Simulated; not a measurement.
# AlCl3 monolayer in a perpendicular field, part 2 of 2

Wanted: the out-of-plane response of the AlCl3 monolayer. A positive field points along +c.

Plane-wave DFT, PBE-D3(BJ), built-in PAW (set soft_1); PAW set soft_1.

So far. Step 2 (Relaxation): The lattice constant a goes from 5.563 to 5.952 Å.

## Step 3: Single point, field 0

A sawtooth potential applies the field, turning back in the middle of the vacuum. With the dipole correction the typed value is the field outside the slab. The induced dipole is small, so the SCF threshold is tight.

The cell differs from the one that the last finished run ended in (c 36.037 → 20.670 Å).

input.yaml

```yaml
crystal:
  lattice:
    - [5.9523019428, 0.0, 0.0]
    - [-2.9761509714, 5.1548446934, 0.0]
    - [0.0, 0.0, 20.6701653784]
  atoms:
    - { symbol: Cl, position: [0.6417324474, 0.0, 0.4354101593] }
    - { symbol: Cl, position: [0.0, 0.6417324474, 0.4354101593] }
    - { symbol: Cl, position: [0.3582675526, 0.3582675526, 0.4354101593] }
    - { symbol: Al, position: [0.3333333333, 0.6666666667, 0.5] }
    - { symbol: Al, position: [0.6666666667, 0.3333333333, 0.5] }
    - { symbol: Cl, position: [0.3582675526, 0.0, 0.5645898407] }
    - { symbol: Cl, position: [0.0, 0.3582675526, 0.5645898407] }
    - { symbol: Cl, position: [0.6417324474, 0.6417324474, 0.5645898407] }
kpoints:
  mp_grid: { grid: [12, 12, 1] }
  band_path:
    path: [[0, 0, 0], [0.5, 0, 0], [0.33333333, 0.33333333, 0], [0, 0, 0]]
    npoints: 16
hamiltonian:
  xc: pbe
  dispersion: d3bj
  pseudopotentials: { kind: paw, paw: { folder: soft_1 } }
scf:
  occupations: { method: fermi_dirac, width: 0.02585 }
  convergence: { dr2_threshold: 1.0e-10 }
efield:
  axis: 3
  dipole_correction: true
  ramp_position: 0.97
  ramp_width: 0.06
  amplitude: 0
output:
  dos: { projected: true, e_range: [-6, 5] }
  write_potential: true
  write_density: true
  volumetric_format: npy
  elf: true
```

Command:

```sh
dft run input.yaml --threads 2 --pin off --max-ram 3072MiB --backend cpu --events-out ev --progress --plain --runs-dir out
```

Numbers of over 12 decimals in the logs are rounded to 6 here.

The program printed:

```text
[...]
Crystal: 8 atoms, lattice volume = 634.227 Å³
Basis set: ecut = 420 eV, 12333 PW (Γ)
Bands: 32, of which v1, the nominal top of the filled ones, is band 24 counted from 1 (23 counted from 0)
Symmetry: 6 space group operations
k-points: 19 of 144 (time reversal used)
[...]
SCF iter   1: F=—  HF=-7566.074510 eV  |F-HF|=—  |Δ(HF+E_count)|=         —  Δρ=1.76e-2  dr2=2.44e0  ethr=3.10e-3  p=0.000 e·Å  D=1.12e-14 V/Å  ΔV_dip=-0.00 eV  dr2_dipole=1.95e-10  V_vac-E_F(+/−)=5.81/5.81 eV  ⟨swp⟩=13.8  Hψ=4589  notcnv=0
efield: sawtooth ramp at fractional position 0.9700 (set: `efield.ramp_position`, or a place that a band, a saddle search or an elastic batch's reference lends), width 0.0600; the density the first Hamiltonian is built on has a dipole p = 0.000 e·Å; the dipole correction subtracts the counter field D = 1.12e-14 V/Å, which shifts the + side's vacuum level by -0.00 eV against the − side's; the planar-averaged density in the ramp window peaks in size at 9.3e-7 e/Å³
[...]
SCF iter   2: F=—  HF=-7565.396573 eV  |F-HF|=—  |Δ(HF+E_count)|=   6.78e-1  Δρ=7.41e-3  dr2=2.53e-1  ethr=3.10e-3  p=0.000 e·Å  D=3.53e-6 V/Å  ΔV_dip=-0.00 eV  dr2_dipole=3.99e-10  V_vac-E_F(+/−)=5.35/5.35 eV  ⟨swp⟩=2.7  Hψ=1222  notcnv=0  defer=62
[...]
SCF iter  11: F=-7565.370110 eV  HF=-7565.370110 eV  |F-HF|=9.09e-13  |Δ(HF+E_count)|=  1.82e-11  Δρ=2.69e-8  dr2=9.61e-12  ethr=1.00e-12  p=-0.000 e·Å  D=-6.32e-8 V/Å  ΔV_dip=0.00 eV  dr2_dipole=1.21e-13  V_vac-E_F(+/−)=5.13/5.13 eV  ⟨swp⟩=18.2  Hψ=2911  notcnv=0
SCF 1 converged in 11 iterations: F = -7565.370110 eV  dr2 = 9.61e-12
[...]
NSCF: frozen V_eff on 49 k-points
efield: sawtooth ramp at fractional position 0.9700 (kept from the solve that this one continues, or follows in the run), width 0.0600; the density the first Hamiltonian is built on has a dipole p = -0.000 e·Å; the dipole correction subtracts the counter field D = -6.32e-8 V/Å, which shifts the + side's vacuum level by +0.00 eV against the − side's; the planar-averaged density in the ramp window peaks in size at 9.1e-7 e/Å³
WARN: The output density's exchange-correlation potential varies sharply where the density is thin. Do not read a vacuum level from v_tot or v_xc, or from such a field of the output density. On a cell that repeats whose density bears no net charge and no dipole along the vacuum's axis use v_es (v_loc + v_h of the components); under efield.dipole_correction with no amplitude use v_es + v_field, which holds any externa [...]
SCF converged after 11 iterations
Free energy (F): -7565.370110 eV
[...]
Internal energy: -7565.370110 eV  (E = F + TS)
E sigma→0 (E₀):  -7565.370110 eV
Fermi energy:    -2.379771 eV
Dipole field:    D = 0.000000 V/Å  (p = 0.000001 e·Å, saw-weighted, corrected)
Work function:   Φ+ = 5.1346 eV   Φ− = 5.1346 eV
Levels:          The Fermi level and band energies are counted from a zero that moves with the ramp; work functions are not
[...]
--- Band table (eV; the first three rows and the last of 19) ---
  k-point 0: bands = [... 20 lower, -5.3006, -5.3006, -5.2055, -5.2055, 0.4286, 0.5214, 2.0698, 2.4538, ... 4 higher]
  k-point 1: bands = [... 20 lower, -5.3727, -5.3483, -5.2393, -5.1920, 0.4448, 0.5813, 2.1488, 2.4466, ... 4 higher]
  k-point 2: bands = [... 20 lower, -5.6114, -5.3990, -5.2856, -5.2052, 0.4818, 0.7211, 2.3416, 2.4111, ... 4 higher]
  k-point 18: bands = [... 20 lower, -5.7215, -5.4408, -5.2444, -5.2444, 0.5304, 0.5304, 2.4823, 2.4823, ... 4 higher]
```

It took 50 s on 2 threads of Arm Neoverse V1, shared host; peak memory 0.95 GiB; 99 s of CPU time.

In the SCF lines HF is the Harris–Foulkes energy and dr2 the Hartree energy of the density residual, in eV; the loop may stop once dr2 is under the threshold and the program's other checks hold. Hψ counts applications of the Hamiltonian.

This step gave:

- gap on the k-mesh: 5.530 eV
- dipole along the normal: 7.01e-7 e·Å
- gap along the path: 5.530 eV
- smallest direct gap along the path: 5.530 eV
- ionisation energy, upper face: 7.910 eV
- electron affinity, upper face: 2.380 eV
- gap, the smaller of path and mesh: 5.530 eV

Running mean over a fixed 2.7 Å (it still follows the layers) of the planar mean; the ramp of the sawtooth is left out. Electron's electrostatic potential energy less the Fermi level against z:

z (Å), electron's electrostatic potential energy less the Fermi level (eV) and a bar from the least value:
```
     2.87       5.13 ##############################
     3.30       5.13 ##############################
     3.73       5.13 ##############################
     4.02       5.13 ##############################
     4.45       5.13 ##############################
     4.88       5.13 ##############################
     5.31       5.13 ##############################
     5.74       5.13 ##############################
     6.03       5.11 ##############################
     6.46       5.05 ##############################
     6.89       4.76 #############################
     7.32       3.65 #########################
     7.75       1.86 ###################
     8.18       0.09 ##############
     8.47      -0.86 ##########
     8.90      -1.93 #######
     9.33      -2.86 ####
     9.76      -3.71 #
    10.19      -4.08 
    10.48      -4.08 
    10.91      -3.71 #
    11.34      -2.86 ####
    11.77      -1.93 #######
    12.20      -0.86 ##########
    12.49       0.09 ##############
    12.92       1.86 ###################
    13.35       3.65 #########################
    13.78       4.76 #############################
    14.21       5.05 ##############################
    14.64       5.11 ##############################
    14.93       5.13 ##############################
    15.36       5.13 ##############################
    15.79       5.13 ##############################
    16.22       5.13 ##############################
    16.65       5.13 ##############################
    16.94       5.13 ##############################
    17.37       5.13 ##############################
    17.80       5.13 ##############################
```

The density of states has structure finer than the step of the table below, so its rows give means over 0.5 eV, whole bins alone (the curve runs from -6 to 4.75 eV). Peaks (eV: height): -5.56: 26.5, -3.93: 39.5, -3.63: 26.6, -3.55: 45.4, -3.08: 36.5, -2.97: 30.1, -2.86: 25.4.

Table of density of states by energy, zero at the Fermi level of the run, which the smearing sets inside the gap; means over each step:

energy (eV), density of states (states/eV a cell) and a bar:
```
     -5.5        6.6 ##############
     -5.0        4.1 #########
     -4.5        5.3 ###########
     -4.0       10.3 #####################
     -3.5       14.4 ##############################
     -3.0       13.6 ############################
     -2.5        0.0 
     -2.0        0.0 
     -1.5        0.0 
     -1.0        0.0 
     -0.5        0.0 
      0.0        0.0 
      0.5        0.0 
      1.0        0.0 
      1.5        0.0 
      2.0        0.0 
      2.5        0.1 
      3.0        6.7 ##############
      3.5        1.2 ##
      4.0        0.0 
      4.5        1.3 ###
```

Projected DOS per atom over height of the atomic layer and energy from the Fermi level. Layers: Cl3 Al2 Cl3 from below.

Values in states/eV, 22 rows by 3 columns, each cell a mean:
```
0.04 0.39 0.04
0.00 0.00 0.00
0.02 0.11 0.02
0.34 1.78 0.34
0.07 0.38 0.07
0.00 0.00 0.00
0.00 0.00 0.00
0.00 0.00 0.00
0.00 0.00 0.00
0.00 0.00 0.00
0.00 0.00 0.00
0.00 0.00 0.00
0.00 0.00 0.00
0.00 0.00 0.00
0.00 0.00 0.00
1.61 0.03 1.61
2.07 0.05 2.07
2.29 0.05 2.29
0.99 0.13 0.99
0.55 0.17 0.55
0.76 0.28 0.76
0.99 0.49 0.99
```
Columns: height of the atomic layer (Å) from 9 to 11.7; rows upwards: energy from the Fermi level (eV) from -5.96 to 4.75.

The electronic bands at the labelled points (eV, zero at the Fermi level of the run, which the smearing sets inside the gap):

| point | band 21 | band 22 | band 23 | band 24 | band 25 | band 26 | band 27 | band 28 |
| --- | --- | --- | --- | --- | --- | --- | --- | --- |
| Γ | -2.92 | -2.92 | -2.83 | -2.83 | 2.81 | 2.90 | 4.45 | 4.83 |
| halfway | -3.24 | -3.00 | -2.96 | -2.88 | 2.88 | 3.23 | 4.78 | 4.93 |
| M | -3.30 | -3.21 | -3.02 | -2.78 | 2.75 | 3.37 | 5.12 | 5.15 |
| halfway | -3.33 | -3.09 | -2.99 | -2.79 | 2.80 | 3.16 | 4.94 | 5.02 |
| K | -3.34 | -3.06 | -2.86 | -2.86 | 2.91 | 2.91 | 4.86 | 4.86 |
| halfway | -3.19 | -3.12 | -2.97 | -2.82 | 2.91 | 3.22 | 4.69 | 5.11 |
| Γ | -2.92 | -2.92 | -2.83 | -2.83 | 2.81 | 2.90 | 4.45 | 4.83 |

ELF in the ca plane at fractional y = 0.333, with atoms of Cl and Al within 0.2 Å of it. It is the smooth field of the valence electrons, not physical close to the nuclei.

Ten even steps from '0' (0.00) to '9' (0.89), each cell a mean:
```
00000000000000000000000048965998631000000000
00000000000000000000000148998997520000000000
00000000000000000000011137998874200000000000
00000000000000000000112014665321000000000000
00000000000000000000011010121000000000000000
00000000000000000000121010110000000000000000
00000000000000000013456300111000000000000000
00000000000000002468899731110000000000000000
00000000000000025799999831100000000000000000
00000000000000136899569840000000000000000000
00000000000000136998459840000000000000000000
00000000000000025899889730000000000000000000
00000000000000013689998511355431000000000000
00000000000000000245664114899875210000000000
00000000000000000000110037999998520000000000
00000000000000000000000048965998631000000000
```
Columns run along c (16.0 Å, from fractional 0.08 to 0.85 of the cell), rows up along a (6.0 Å). Atoms in or near the plane, at fractional coordinates: Cl at (0.44, 0.36), Al at (0.50, 0.67), Cl at (0.56, 0.00).

Valence density in the ca plane at fractional y = 0.333, with atoms of Cl and Al within 0.2 Å of it. It is the smooth field of the valence electrons, not physical close to the nuclei.

Ten steps, logarithmic in the rise over the least value, from '0' (0.0 e/Å³) to '9' (1.6 e/Å³), each cell a mean:
```
00000000000000000112333357999985310000000000
00000000000000000123344457999974200000000000
00000000000000000123444456788753100000000000
00000000000000000123445445665432000000000000
00000000000000000123444333444321000000000000
00000000000000000123444333443211000000000000
00000000000000000134555544544321000000000000
00000000000000001356777654544321000000000000
00000000000000002479998754443321000000000000
00000000000000013589999753333211000000000000
00000000000000013689999753222210000000000000
00000000000000012579999743333211000000000000
00000000000000001367887544455432000000000000
00000000000000001235555445788753100000000000
00000000000000000112333347999975200000000000
00000000000000000012222357999985310000000000
```
Columns run along c (16.0 Å, from fractional 0.08 to 0.85 of the cell), rows up along a (6.0 Å). Atoms in or near the plane, at fractional coordinates: Cl at (0.44, 0.36), Al at (0.50, 0.67), Cl at (0.56, 0.00).

Electrostatic potential energy in the ca plane at fractional y = 0.333, with atoms of Cl and Al within 0.2 Å of it. With pseudopotentials it is smooth inside the atoms' cores, unlike the true potential.

Ten even steps from '0' (-32 eV) to '9' (3 eV), each cell a mean:
```
99999999999999999999999986000059999999999999
99999999999999999999998887400279999999999999
99999999999999999999987555666799999999999999
99999999999999999999874444578999999999999999
99999999999999999999863696378999999999999999
99999999999999999999863797368999999999999999
99999999999999999999874454478999999999999999
99999999999999999998776545789999999999999999
99999999999999999973015778899999999999999999
99999999999999999940001789999999999999999999
99999999999999999940000799999999999999999999
99999999999999999961003899999999999999999999
99999999999999999986457999999999999999999999
99999999999999999999889999865799999999999999
99999999999999999999999998300279999999999999
99999999999999999999999996000049999999999999
```
Columns run along c (16.0 Å, from fractional 0.08 to 0.85 of the cell; values clipped at the 3rd and 97th percentile), rows up along a (6.0 Å). Atoms in or near the plane, at fractional coordinates: Cl at (0.44, 0.36), Al at (0.50, 0.67), Cl at (0.56, 0.00).

The gap is 5.53 eV, with the valence edge 7.91 eV and the conduction edge 2.38 eV under the upper vacuum level.

## Step 4: Atoms held, field 0.1 V/Å

Changes to input.yaml since step 3:

```diff
@@ -29,7 +29,6 @@
   dipole_correction: true
-  ramp_position: 0.97
-  ramp_width: 0.06
-  amplitude: 0
+  ramp_position: 0.9381
+  ramp_width: 0.1239
+  amplitude: 0.1
 output:
-  dos: { projected: true, e_range: [-6, 5] }
   write_potential: true
@@ -37,2 +36 @@
   volumetric_format: npy
-  elf: true
```

The program printed:

```text
[...]
Crystal: 8 atoms, lattice volume = 634.227 Å³
Basis set: ecut = 420 eV, 12333 PW (Γ)
Bands: 32, of which v1, the nominal top of the filled ones, is band 24 counted from 1 (23 counted from 0)
Symmetry: 6 space group operations
k-points: 19 of 144 (time reversal used)
[...]
k-point 0: bands = [... 20 lower, -5.3082, -5.3082, -5.1985, -5.1985, 0.4280, 0.5179, 2.0313, 2.2443, ... 4 higher]
  k-point 1: bands = [... 20 lower, -5.3783, -5.3524, -5.2352, -5.1874, 0.4442, 0.5779, 2.0888, 2.2912, ... 4 higher]
  k-point 2: bands = [... 20 lower, -5.6119, -5.4019, -5.2852, -5.2016, 0.4812, 0.7181, 2.1889, 2.4397, ... 4 higher]
  k-point 18: bands = [... 20 lower, -5.7229, -5.4406, -5.2431, -5.2431, 0.5297, 0.5297, 2.4784, 2.4784, ... 4 higher]
[key lines of the parts left out:]
SCF converged after 11 iterations
Free energy (F): -7565.373371 eV
Fermi energy:    -2.379176 eV
Dipole field:    D = 0.018605 V/Å  (p = 0.065209 e·Å, saw-weighted, corrected)
```

The job ended after 45 s (2 threads; peak memory 0.83 GiB; 89 s of CPU time).

The dipole is 0.0652 e·Å, and the gap 5.528 eV.

## Step 5: Atoms held, field -0.1 V/Å

Changes to input.yaml since step 4:

```diff
@@ -31,3 +31,3 @@
   ramp_width: 0.1239
-  amplitude: 0.1
+  amplitude: -0.1
 output:
```

The program printed:

```text
[...]
Crystal: 8 atoms, lattice volume = 634.227 Å³
Basis set: ecut = 420 eV, 12333 PW (Γ)
Bands: 32, of which v1, the nominal top of the filled ones, is band 24 counted from 1 (23 counted from 0)
Symmetry: 6 space group operations
k-points: 19 of 144 (time reversal used)
[...]
k-point 0: bands = [... 20 lower, -5.3080, -5.3080, -5.1984, -5.1984, 0.4282, 0.5181, 2.0315, 2.2444, ... 4 higher]
  k-point 1: bands = [... 20 lower, -5.3781, -5.3523, -5.2350, -5.1872, 0.4444, 0.5780, 2.0890, 2.2914, ... 4 higher]
  k-point 2: bands = [... 20 lower, -5.6117, -5.4017, -5.2850, -5.2014, 0.4813, 0.7183, 2.1891, 2.4398, ... 4 higher]
  k-point 18: bands = [... 20 lower, -5.7228, -5.4405, -5.2430, -5.2430, 0.5299, 0.5299, 2.4786, 2.4786, ... 4 higher]
[key lines of the parts left out:]
SCF converged after 11 iterations
Free energy (F): -7565.373371 eV
Fermi energy:    -2.379008 eV
Dipole field:    D = -0.018605 V/Å  (p = -0.065209 e·Å, saw-weighted, corrected)
```

Wall time 47 s (2 threads); peak memory 0.83 GiB; 94 s of CPU time.

The dipole is -0.0652 e·Å, and the gap 5.528 eV.

## Step 6: Response, atoms held

This step: plane-wave DFT, PBE-D3(BJ), built-in PAW (set soft_1); response to a field along the normal, atoms held; PAW set soft_1.

The dipoles give the slope, and the difference of two potentials shows where the field is screened.

This step gave:

```yaml
equivalent_conductor_thickness_p_eps_0ae: 3.846 Å
distance_between_the_outer_atoms: 2.670 Å
```

Dipole of the cell against applied field:

| applied field (V/Å) | dipole of the cell (e·Å) |
| --- | --- |
| -0.1000 | -0.0652 |
| 0.0000 | 7.0e-7 |
| 0.1000 | 0.0652 |

Local field over the applied field, running mean. From the potentials at -0.1 and 0.1 V/Å; running mean over 2.5 Å. Local field over applied field against z:

z (Å), local field over applied field and a bar from the least value:
```
     4.02      1.000 ##############################
     4.45      1.000 ##############################
     4.88      0.999 ##############################
     5.31      0.997 ##############################
     5.74      0.992 ##############################
     6.17      0.977 #############################
     6.60      0.940 ############################
     7.03      0.863 #########################
     7.46      0.741 ####################
     7.89      0.598 ##############
     8.33      0.454 #########
     8.76      0.341 ####
     9.19      0.278 ##
     9.62      0.249 #
    10.05      0.234 
    10.62      0.234 
    11.05      0.249 #
    11.48      0.278 ##
    11.91      0.341 ####
    12.34      0.454 #########
    12.78      0.598 ##############
    13.21      0.741 ####################
    13.64      0.863 #########################
    14.07      0.940 ############################
    14.50      0.977 #############################
    14.93      0.992 ##############################
    15.36      0.997 ##############################
    15.79      0.999 ##############################
    16.22      1.000 ##############################
    16.65      1.000 ##############################
```

Electrons, planar mean, per unit field. Table of induced electron density by z:

| z (Å) | induced electron density (e/Å³ per V/Å) |
| --- | --- |
| 4.02 | 2.7e-7 |
| 4.31 | 6.0e-7 |
| 4.74 | 2.0e-6 |
| 5.02 | 4.4e-6 |
| 5.45 | 1.4e-5 |
| 5.74 | 3.0e-5 |
| 6.03 | 6.4e-5 |
| 6.46 | 1.9e-4 |
| 6.75 | 3.7e-4 |
| 7.03 | 7.1e-4 |
| 7.46 | 0.00171 |
| 7.75 | 0.00275 |
| 8.18 | 0.00380 |
| 8.47 | 0.00286 |
| 8.76 | 0.00143 |
| 9.19 | 3.8e-4 |
| 9.47 | -9.7e-4 |
| 9.76 | -0.00246 |
| 10.19 | -0.00113 |
| 10.48 | 0.00113 |
| 10.91 | 0.00246 |
| 11.20 | 9.7e-4 |
| 11.48 | -3.8e-4 |
| 11.91 | -0.00143 |
| 12.20 | -0.00286 |
| 12.49 | -0.00380 |
| 12.92 | -0.00275 |
| 13.21 | -0.00171 |
| 13.64 | -7.1e-4 |
| 13.92 | -3.7e-4 |
| 14.21 | -1.9e-4 |
| 14.64 | -6.4e-5 |
| 14.93 | -3.0e-5 |
| 15.22 | -1.4e-5 |
| 15.65 | -4.4e-6 |
| 15.93 | -2.0e-6 |
| 16.36 | -6.0e-7 |
| 16.65 | -2.7e-7 |

The smaller of the gaps on the path and on the k-mesh, counted as 0 under 0.03 eV; in a wide-gap layer a fall can come from a state in the tilted vacuum. The gap stays at 5.53 eV for applied field from -0.1 to 0.1 V/Å.

By hand: between -0.1 and 0.1 V/Å the dipole changes by 0.1304 e·Å, a slope of 0.6521 e·Å²/V. A perfect conductor of thickness t has p = ε₀AEt, so t = 180.95 × 0.6521 / 30.683 = 3.85 Å (e/ε₀ = 180.95 V·Å, A in Å²).

The induced dipole is that of a conductor 3.85 Å thick.

## Step 7: Summary of results

```json
{
 "gap without field": "5.53 eV",
 "ionisation energy, upper face": "7.91 eV",
 "electron affinity, upper face": "2.38 eV",
 "equivalent conductor thickness, atoms held": "3.85 Å"
}
```

In words: The induced dipole equals that of a perfect conductor 3.85 Å thick, while the outer atoms lie 2.67 Å apart; an out-of-plane ε follows only once a thickness t is chosen, by 1 − 1/ε = 3.85 Å / t. The gap stays within 0.01 eV of 5.53 eV over the fields run, up to 0.1 V/Å in size. Semilocal functionals give gaps that are too small, and excitons are not included.

[Logs are printed without paths, hosts, clocks, repeated set-up lines and the standing remarks that a program may print on its own settings, such as how far it seeks lower states.]

[Hosts, paths, dates, database ids (printed as entryN), source tags and the programs' standing remarks are cut or masked in the printed files.]

[Maps of the electrostatic potential energy from the program leave out the sawtooth potential of an applied field or a dipole correction, so their vacuum need not be flat; planar profiles and work functions include it.]

[The density of states shown here was stored with 400 of the rows of the run's finer table, so its peaks can read low, often by over a quarter, or be missed, and its means over a window can be off by a tenth or more.]
